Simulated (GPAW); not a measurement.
## OH/Ag(100): work function by functional and basis

How far do functional and basis move the work function of OH/Ag(100)?

Method: GPAW, PAW setups; slab in vacuum, relaxation, in the first sound run; inputs show where later runs differ, in GPAW 26.7.0.

## 1. Starting point

The cell holds 6 atoms: 4 Ag, 1 O and 1 H. Cell: a = 2.892 Å, b = 2.892 Å, c = 23.225 Å, α = 90.0°, β = 90.0°, γ = 90.0°. Vacuum lies along c.

Structure file:

```cif
data_structure
_symmetry_space_group_name_H-M 'P 1'
_symmetry_Int_Tables_number 1
_cell_length_a 2.8921
_cell_length_b 2.8921
_cell_length_c 23.2250
_cell_angle_alpha 90.000
_cell_angle_beta 90.000
_cell_angle_gamma 90.000
_cell_volume 194.26
loop_
_atom_site_label
_atom_site_type_symbol
_atom_site_fract_x
_atom_site_fract_y
_atom_site_fract_z
_atom_site_occupancy
Ag1 Ag 0.50000 0.50000 0.30140 1
Ag2 Ag 0.00000 0.00000 0.38945 1
Ag3 Ag 0.50000 0.50000 0.47750 1
Ag4 Ag 0.00000 0.00000 0.56555 1
O5 O 0.00000 0.00000 0.65640 1
H6 H 0.00000 0.00000 0.69860 1
```

## 2. Relaxation

Forces are removed first; all later runs use this geometry. The lowest 3 atoms are held at bulk positions and keep their forces.

File run.py:

```python
import json
import numpy as np
from ase import Atoms
from ase.constraints import FixAtoms
from ase.optimize import BFGS
from gpaw import GPAW, PW

slab = Atoms(
    ['Ag', 'Ag', 'Ag', 'Ag', 'O', 'H'],
    positions=[
        [1.44603, 1.44603, 7.00000],
        [0.00000, 0.00000, 9.04500],
        [1.44603, 1.44603, 11.09000],
        [0.00000, 0.00000, 13.13500],
        [0.00000, 0.00000, 15.24500],
        [0.00000, 0.00000, 16.22500]],
    cell=[[2.89207, 0.0, 0.0], [0.0, 2.89207, 0.0], [0.0, 0.0, 23.225]],
    pbc=[True, True, False])

slab.calc = GPAW(mode=PW(500), xc='PBE', kpts={'size': (11, 11, 1), 'gamma': True},
                 occupations={'name': 'fermi-dirac', 'width': 0.1}, nbands='160%',
                 convergence={'density': 1e-05}, maxiter=200,
                 poissonsolver={'dipolelayer': 'xy'},
                 symmetry={'tolerance': 1e-3, 'extra_ids': [1, 1, 1, 0, 0, 0]}, txt='slab.txt')
result = {}
slab.set_constraint(FixAtoms([0, 1, 2]))
path = []
opt = BFGS(slab, maxstep=0.2)
opt.attach(lambda: path.append((slab.get_potential_energy(), slab.positions.tolist(), slab.get_forces().tolist())))
result['relaxed'] = bool(opt.run(fmax=0.03, steps=40))
result['path'] = path
energy = slab.get_potential_energy()
fermi = slab.calc.get_fermi_level()
v = slab.calc.get_electrostatic_potential().mean((0, 1)) - fermi
n = slab.calc.get_pseudo_density().mean((0, 1))
L = slab.cell[2, 2]
z = np.arange(len(v)) * L / len(v)
low, high = slab.positions[:, 2].min(), slab.positions[:, 2].max()
below, above = np.interp([low - 4.8, high + 4.8], z, v)
slopes = [np.interp(x, z, np.gradient(v, z)) for x in (low - 4.8, high + 4.8)]
eps = np.array([[slab.calc.get_eigenvalues(k, s) for k in range(len(slab.calc.get_ibz_k_points()))]
                for s in range(slab.calc.get_number_of_spins())]) - fermi
top, bottom = eps[eps < 0].max(), eps[eps > 0].min()
dipole = slab.get_dipole_moment()[2]
print(f'energy {energy:.4f} eV, Fermi level {fermi:.4f} eV, dipole {dipole:.5f} e A')
print(f'potential 4.8 A off the faces, from the Fermi level: lower {below:.4f} eV, upper {above:.4f} eV')
print(f'slope of the potential there: lower {slopes[0]:.5f}, upper {slopes[1]:.5f} eV/A')
print(f'nearest levels on the mesh: {top:.4f} and {bottom:.4f} eV')
print('magnetic moment', round(slab.get_magnetic_moment(), 3))
result.update(energy=energy, fermi=fermi, dipole=dipole, below=below, above=above, slopes=slopes, edges=[top, bottom],
              z=z.tolist(), v=v.tolist(), n=n.tolist(), positions=slab.positions.tolist(),
              forces=slab.get_forces(apply_constraint=False).tolist(), moments=slab.get_magnetic_moments().tolist())
json.dump(result, open('result.json', 'w'))
```

Command:

```console
$ OMP_NUM_THREADS=1 OPENBLAS_NUM_THREADS=1 python run.py
```

The log of the run:

```text
Step          Energy          fmax
BFGS:    0      -19.206045        0.419364
BFGS:    1      -19.208507        0.288333
BFGS:    2      -19.210442        0.220205
BFGS:    3      -19.212913        0.023977
energy -19.1612 eV, Fermi level 0.3529 eV, dipole 0.00421 e A
potential 4.8 A off the faces, from the Fermi level: lower 4.2837 eV, upper 4.1833 eV
slope of the potential there: lower -0.00130, upper 0.00029 eV/A
nearest levels on the mesh: -0.0245 and 0.0155 eV
magnetic moment 0.0
```

Run time: 10 min. Hardware: 1 thread of Arm Neoverse V1, shared host; peak memory 0.31 GiB.

The steps of the relaxation:

```tsv
step	energy less that of the first step (eV)	largest force (eV/Å)
1	0.0000	0.4194
2	-0.0025	0.2883
3	-0.0045	0.2202
4	-0.0072	0.0240
```

The atoms that moved most (Å):

```tsv
atom	dx	dy	dz	length
Ag4	0.000	0.000	0.031	0.031
H6	0.000	0.000	-0.014	0.014
O5	0.000	0.000	-0.005	0.005
```

The relaxed structure:

```xyz
6
Lattice="2.8921 0.0000 0.0000 0.0000 2.8921 0.0000 0.0000 0.0000 23.2250" Properties=species:S:1:pos:R:3
Ag    1.4460    1.4460    7.0000
Ag    0.0000    0.0000    9.0450
Ag    1.4460    1.4460   11.0900
Ag    0.0000    0.0000   13.1656
O     0.0000    0.0000   15.2398
H     0.0000    0.0000   16.2106
```

Numbers from this step:

- dipole along the normal: 0.004207 e·Å
- levels nearest the Fermi level on the mesh: -0.02455, 0.01547 eV from the Fermi level
- upper work function: 4.183 eV
- lower work function: 4.284 eV

The electrostatic potential energy of an electron (without an applied field's), less the Fermi level, planar mean by z:

```tsv
z (Å)	electrostatic potential energy of an electron (without an applied field's), less the Fermi level, planar mean (eV)
0.0	4.23
0.5	4.28
1.0	4.28
1.5	4.28
2.0	4.28
2.5	4.28
3.0	4.28
3.5	4.28
4.0	4.26
4.5	4.22
5.0	4.05
5.5	3.46
6.0	1.25
6.5	-7.22
7.0	-17.2
7.5	-7.45
8.0	-0.816
8.5	-6.56
9.0	-17.5
9.5	-8.82
10.0	-0.970
10.5	-5.46
11.0	-16.8
11.5	-9.75
12.0	-0.642
12.5	-3.55
13.0	-15.5
13.5	-11.5
14.0	0.329
14.5	4.66
15.0	-0.448
15.5	-0.457
16.0	3.44
16.5	3.16
17.0	3.98
17.5	4.14
18.0	4.17
18.5	4.18
19.0	4.18
19.5	4.18
20.0	4.18
20.5	4.18
21.0	4.18
21.5	4.18
22.0	4.18
22.5	4.18
23.0	4.20
```

Table of pseudo valence density, planar mean by z:

```tsv
z (Å)	pseudo valence density, planar mean (e/Å³)
3.5	1.9e-4
4.0	6.7e-4
4.5	0.00232
5.0	0.00822
5.5	0.0315
6.0	0.136
6.5	0.782
7.0	2.18
7.5	0.804
8.0	0.279
8.5	0.673
9.0	2.11
9.5	0.906
10.0	0.285
10.5	0.606
11.0	2.11
11.5	1.07
12.0	0.278
12.5	0.485
13.0	1.90
13.5	1.29
14.0	0.231
14.5	0.176
15.0	0.659
15.5	0.615
16.0	0.222
16.5	0.0670
17.0	0.0119
17.5	0.00225
18.0	4.4e-4
18.5	1.0e-4
```

The relaxation lowered the energy of the cell by 0.00719 eV (energies extrapolated to zero smearing; the optimiser's log prints free energies). The largest force left on a free atom is 0.024 eV/Å.

## 3. The slab's potential

With the geometry fixed, the planar mean of the potential gives the vacuum level on each side.

This step: GPAW, PAW setups; slab in vacuum (GPAW 26.7.0).

Edit run.py of step 2 so:

```diff
@@ -3,4 +3,2 @@
 from ase import Atoms
-from ase.constraints import FixAtoms
-from ase.optimize import BFGS
 from gpaw import GPAW, PW
@@ -13,5 +11,5 @@
         [1.44603, 1.44603, 11.09000],
-        [0.00000, 0.00000, 13.13500],
-        [0.00000, 0.00000, 15.24500],
-        [0.00000, 0.00000, 16.22500]],
+        [0.00000, 0.00000, 13.16558],
+        [-0.00000, 0.00000, 15.23984],
+        [0.00000, 0.00000, 16.21058]],
     cell=[[2.89207, 0.0, 0.0], [0.0, 2.89207, 0.0], [0.0, 0.0, 23.225]],
@@ -23,10 +21,4 @@
                  poissonsolver={'dipolelayer': 'xy'},
-                 symmetry={'tolerance': 1e-3, 'extra_ids': [1, 1, 1, 0, 0, 0]}, txt='slab.txt')
+                 symmetry={'tolerance': 1e-3}, txt='slab.txt')
 result = {}
-slab.set_constraint(FixAtoms([0, 1, 2]))
-path = []
-opt = BFGS(slab, maxstep=0.2)
-opt.attach(lambda: path.append((slab.get_potential_energy(), slab.positions.tolist(), slab.get_forces().tolist())))
-result['relaxed'] = bool(opt.run(fmax=0.03, steps=40))
-result['path'] = path
 energy = slab.get_potential_energy()
```

The log of the run:

```text
energy -19.1612 eV, Fermi level 0.3523 eV, dipole 0.00423 e A
potential 4.8 A off the faces, from the Fermi level: lower 4.2851 eV, upper 4.1835 eV
slope of the potential there: lower -0.00135, upper 0.00032 eV/A
nearest levels on the mesh: -0.0248 and 0.0152 eV
magnetic moment 0.0
```

Run time: 3.7 min. Hardware: 1 thread; peak memory 0.31 GiB.

Numbers from this step:

```yaml
dipole_along_the_normal: 0.004226 e·Å
levels_nearest_the_fermi_level_on_the_mesh: -0.02482, 0.01520 eV from the Fermi level
lower_work_function: 4.285 eV
```

Electrostatic potential energy of an electron (without an applied field's), less the Fermi level, planar mean against z:

z (Å), electrostatic potential energy of an electron (without an applied field's), less the Fermi level, planar mean (eV) and a bar from the least value:
```
      0.0        4.2 #############################
      0.5        4.3 #############################
      1.0        4.3 #############################
      1.5        4.3 #############################
      2.0        4.3 #############################
      2.5        4.3 #############################
      3.0        4.3 #############################
      3.5        4.3 #############################
      4.0        4.3 #############################
      4.5        4.2 #############################
      5.0        4.1 #############################
      5.5        3.5 ############################
      6.0        1.3 #########################
      6.5       -7.2 ##############
      7.0      -17.2 
      7.5       -7.4 ##############
      8.0       -0.8 #######################
      8.5       -6.6 ###############
      9.0      -17.5 
      9.5       -8.8 ############
     10.0       -1.0 ######################
     10.5       -5.5 ################
     11.0      -16.8 #
     11.5       -9.7 ##########
     12.0       -0.6 #######################
     12.5       -3.6 ###################
     13.0      -15.5 ###
     13.5      -11.5 ########
     14.0        0.3 ########################
     14.5        4.7 ##############################
     15.0       -0.4 #######################
     15.5       -0.5 #######################
     16.0        3.4 ############################
     16.5        3.2 ############################
     17.0        4.0 #############################
     17.5        4.1 #############################
     18.0        4.2 #############################
     18.5        4.2 #############################
     19.0        4.2 #############################
     19.5        4.2 #############################
     20.0        4.2 #############################
     20.5        4.2 #############################
     21.0        4.2 #############################
     21.5        4.2 #############################
     22.0        4.2 #############################
     22.5        4.2 #############################
     23.0        4.2 #############################
```

The pseudo valence density, planar mean oscillates, so the rows of the table below give means over windows of 2.13 Å about each position, cut where the curve ends. Its maxima inside the range that stand out by 2 % of the span (Å: e/Å³): 7.0: 2.22, 9.1: 2.21, 11.0: 2.20, 13.2: 2.24, 15.3: 0.826. Its minima: 7.9: 0.278, 10.1: 0.266, 12.2: 0.262, 14.3: 0.132.

The pseudo valence density, planar mean by z; means over each step:

```tsv
z (Å)	pseudo valence density, planar mean (e/Å³)
1.06	0
3.19	2.4e-4
5.32	0.0753
7.46	0.976
9.58	0.988
11.71	0.982
13.84	0.856
15.97	0.332
18.11	0.00148
20.23	3.1e-6
```

Force by atom:

```tsv
atom	x (eV/Å)	y (eV/Å)	z (eV/Å)	size
Ag1	0.000	0.000	-0.086	0.086
Ag2	0.000	0.000	-0.159	0.159
Ag3	0.000	0.000	0.257	0.257
Ag4	0.000	0.000	-0.014	0.014
O5	0.000	0.000	0.026	0.026
H6	0.000	0.000	0.010	0.010
```

The potential is flat to 0.001 eV/Å where it is read, so the vacuum is wide enough.

## 4. Self-consistent run: xc = "revPBE"

The same geometry under revPBE, to see how far the functional moves the levels against the vacuum.

Edit run.py of step 3 so:

```diff
@@ -17,3 +17,3 @@
 
-slab.calc = GPAW(mode=PW(500), xc='PBE', kpts={'size': (11, 11, 1), 'gamma': True},
+slab.calc = GPAW(mode=PW(500), xc='revPBE', kpts={'size': (11, 11, 1), 'gamma': True},
                  occupations={'name': 'fermi-dirac', 'width': 0.1}, nbands='160%',
```

The log of the run:

```text
energy -17.2096 eV, Fermi level 0.4741 eV, dipole 0.00033 e A
potential 4.8 A off the faces, from the Fermi level: lower 4.1096 eV, upper 4.0923 eV
slope of the potential there: lower -0.00137, upper 0.00029 eV/A
nearest levels on the mesh: -0.0256 and 0.0140 eV
magnetic moment 0.0
```

Elapsed: 5 min, on 1 thread; peak memory 0.31 GiB.

Numbers from this step:

- dipole along the normal: 3.29e-4 e·Å
- levels nearest the Fermi level on the mesh: -0.02559, 0.01398 eV from the Fermi level
- upper work function: 4.092 eV
- lower work function: 4.110 eV

Table of electrostatic potential energy of an electron (without an applied field's), less the Fermi level, planar mean by z:

```tsv
z (Å)	electrostatic potential energy of an electron (without an applied field's), less the Fermi level, planar mean (eV)
0.0	4.10
0.5	4.11
1.0	4.11
1.5	4.11
2.0	4.11
2.5	4.11
3.0	4.11
3.5	4.10
4.0	4.09
4.5	4.04
5.0	3.88
5.5	3.30
6.0	1.10
6.5	-7.33
7.0	-17.3
7.5	-7.56
8.0	-0.944
8.5	-6.67
9.0	-17.6
9.5	-8.92
10.0	-1.09
10.5	-5.57
11.0	-16.9
11.5	-9.85
12.0	-0.764
12.5	-3.67
13.0	-15.6
13.5	-11.6
14.0	0.170
14.5	4.51
15.0	-0.555
15.5	-0.554
16.0	3.35
16.5	3.07
17.0	3.89
17.5	4.05
18.0	4.08
18.5	4.09
19.0	4.09
19.5	4.09
20.0	4.09
20.5	4.09
21.0	4.09
21.5	4.09
22.0	4.09
22.5	4.09
23.0	4.10
```

Pseudo valence density, planar mean against z:

```tsv
z (Å)	pseudo valence density, planar mean (e/Å³)
3.5	2.0e-4
4.0	6.7e-4
4.5	0.00228
5.0	0.00807
5.5	0.0312
6.0	0.136
6.5	0.782
7.0	2.18
7.5	0.804
8.0	0.278
8.5	0.673
9.0	2.12
9.5	0.906
10.0	0.284
10.5	0.606
11.0	2.11
11.5	1.07
12.0	0.277
12.5	0.485
13.0	1.90
13.5	1.29
14.0	0.230
14.5	0.175
15.0	0.660
15.5	0.614
16.0	0.222
16.5	0.0671
17.0	0.0118
17.5	0.00223
18.0	4.4e-4
18.5	1.1e-4
```

Force by atom:

```tsv
atom	x (eV/Å)	y (eV/Å)	z (eV/Å)	size
Ag1	0.000	0.000	-0.243	0.243
Ag2	0.000	0.000	-0.157	0.157
Ag3	0.000	0.000	0.258	0.258
Ag4	0.000	0.000	-0.066	0.066
O5	0.000	0.000	0.252	0.252
H6	0.000	0.000	-0.003	0.003
```

The upper face's work function is 4.092 eV, against 4.183 eV in the first plane-wave PBE run at this geometry.

## 5. OptPBE vdW: xc = "optPBE-vdW"

The same geometry under optPBE-vdW, to see how far the functional moves the levels against the vacuum (the van der Waals functionals take revPBE setups).

Edit run.py of step 4 so:

```diff
@@ -17,3 +17,3 @@
 
-slab.calc = GPAW(mode=PW(500), xc='revPBE', kpts={'size': (11, 11, 1), 'gamma': True},
+slab.calc = GPAW(mode=PW(500), xc='optPBE-vdW', kpts={'size': (11, 11, 1), 'gamma': True},
                  occupations={'name': 'fermi-dirac', 'width': 0.1}, nbands='160%',
```

The log of the run:

```text
energy -80.5119 eV, Fermi level 0.2279 eV, dipole -0.00111 e A
potential 4.8 A off the faces, from the Fermi level: lower 4.4659 eV, upper 4.4796 eV
slope of the potential there: lower -0.00163, upper 0.00029 eV/A
nearest levels on the mesh: -0.0265 and 0.0137 eV
magnetic moment 0.0
```

It took 4.4 min on 1 thread; peak memory 0.45 GiB.

This step gave:

| Property | Result |
| --- | --- |
| dipole along the normal | -0.001112 e·Å |
| levels nearest the Fermi level on the mesh | -0.02652, 0.01373 eV from the Fermi level |
| upper work function | 4.480 eV |
| lower work function | 4.466 eV |

The upper face's work function is 4.480 eV, against 4.183 eV in the first plane-wave PBE run at this geometry.

## 6. Self-consistent run: xc = "RPBE"

The same geometry under RPBE, to see how far the functional moves the levels against the vacuum.

Edit run.py of step 5 so:

```diff
@@ -17,3 +17,3 @@
 
-slab.calc = GPAW(mode=PW(500), xc='optPBE-vdW', kpts={'size': (11, 11, 1), 'gamma': True},
+slab.calc = GPAW(mode=PW(500), xc='RPBE', kpts={'size': (11, 11, 1), 'gamma': True},
                  occupations={'name': 'fermi-dirac', 'width': 0.1}, nbands='160%',
```

The log of the run:

```text
energy -16.8429 eV, Fermi level 0.4926 eV, dipole -0.00188 e A
potential 4.8 A off the faces, from the Fermi level: lower 4.0846 eV, upper 4.1152 eV
slope of the potential there: lower -0.00142, upper 0.00029 eV/A
nearest levels on the mesh: -0.0257 and 0.0138 eV
magnetic moment 0.0
```

The job ended after 5.3 min (1 thread; peak memory 0.31 GiB).

This step gave:

| Item | Value |
| --- | --- |
| dipole along the normal | -0.001879 e·Å |
| levels nearest the Fermi level on the mesh | -0.02565, 0.01382 eV from the Fermi level |
| upper work function | 4.115 eV |
| lower work function | 4.085 eV |

The electrostatic potential energy of an electron (without an applied field's), less the Fermi level, planar mean oscillates, so the rows of the table below give means over windows of 1 Å about each position, cut where the curve ends. Its maxima inside the range that stand out by 2 % of the span (Å: eV): 8.0: -0.943, 10.1: -0.979, 12.1: -0.45, 14.6: 4.51, 15.9: 3.72. Its minima: 7.0: -17.4, 9.0: -17.6, 11.1: -17.4, 13.2: -17.2, 15.3: -4.71, 16.3: 2.29.

The electrostatic potential energy of an electron (without an applied field's), less the Fermi level, planar mean by z; means over each step:

z (Å), electrostatic potential energy of an electron (without an applied field's), less the Fermi level, planar mean (eV) and a bar from the least value:
```
        0        4.1 ##############################
        1        4.1 ##############################
        2        4.1 ##############################
        3        4.1 ##############################
        4        4.1 ##############################
        5        3.8 #############################
        6        0.0 #######################
        7      -13.5 
        8       -3.1 ##################
        9      -13.7 
       10       -3.2 ##################
       11      -13.4 #
       12       -2.9 ##################
       13      -12.6 ##
       14       -1.2 #####################
       15        0.0 #######################
       16        2.6 ############################
       17        3.8 #############################
       18        4.1 ##############################
       19        4.1 ##############################
       20        4.1 ##############################
       21        4.1 ##############################
       22        4.1 ##############################
       23        4.1 ##############################
```

The upper face's work function is 4.115 eV, against 4.183 eV in the first plane-wave PBE run at this geometry.

## 7. Self-consistent run: xc = "vdW-DF2"

The same geometry under vdW-DF2, to see how far the functional moves the levels against the vacuum (the van der Waals functionals take revPBE setups).

Edit run.py of step 6 so:

```diff
@@ -17,3 +17,3 @@
 
-slab.calc = GPAW(mode=PW(500), xc='RPBE', kpts={'size': (11, 11, 1), 'gamma': True},
+slab.calc = GPAW(mode=PW(500), xc='vdW-DF2', kpts={'size': (11, 11, 1), 'gamma': True},
                  occupations={'name': 'fermi-dirac', 'width': 0.1}, nbands='160%',
```

The log of the run:

```text
energy -400.9726 eV, Fermi level 0.1131 eV, dipole -0.00633 e A
potential 4.8 A off the faces, from the Fermi level: lower 4.6903 eV, upper 4.8171 eV
slope of the potential there: lower -0.00169, upper 0.00030 eV/A
nearest levels on the mesh: -0.0273 and 0.0133 eV
magnetic moment 0.0
```

Wall time 9.3 min (1 thread); peak memory 0.45 GiB.

Numbers from this step:

```yaml
dipole_along_the_normal: -0.006325 e·Å
levels_nearest_the_fermi_level_on_the_mesh: -0.02733, 0.01330 eV from the Fermi level
upper_work_function: 4.817 eV
lower_work_function: 4.690 eV
```

The electrostatic potential energy of an electron (without an applied field's), less the Fermi level, planar mean by z:

```tsv
z (Å)	electrostatic potential energy of an electron (without an applied field's), less the Fermi level, planar mean (eV)
0.0	4.75
0.5	4.69
1.0	4.69
1.5	4.69
2.0	4.69
2.5	4.69
3.0	4.69
3.5	4.68
4.0	4.66
4.5	4.60
5.0	4.39
5.5	3.72
6.0	1.36
6.5	-7.22
7.0	-17.3
7.5	-7.71
8.0	-1.18
8.5	-6.85
9.0	-17.7
9.5	-9.10
10.0	-1.34
10.5	-5.77
11.0	-17.1
11.5	-10.0
12.0	-0.979
12.5	-3.81
13.0	-15.6
13.5	-11.5
14.0	0.331
14.5	4.77
15.0	-0.108
15.5	-0.0478
16.0	3.89
16.5	3.70
17.0	4.59
17.5	4.76
18.0	4.80
18.5	4.81
19.0	4.82
19.5	4.82
20.0	4.82
20.5	4.82
21.0	4.82
21.5	4.82
22.0	4.82
22.5	4.82
23.0	4.79
```

The upper face's work function is 4.817 eV, against 4.183 eV in the first plane-wave PBE run at this geometry.

(Part 1 of 2 ends here.)

[Logs are printed without paths, hosts, clocks, repeated set-up lines and the standing remarks that a program may print on its own settings, such as how far it seeks lower states.]

[Hosts, paths, dates, database ids (printed as entryN), source tags and the programs' standing remarks are cut or masked in the printed files.]
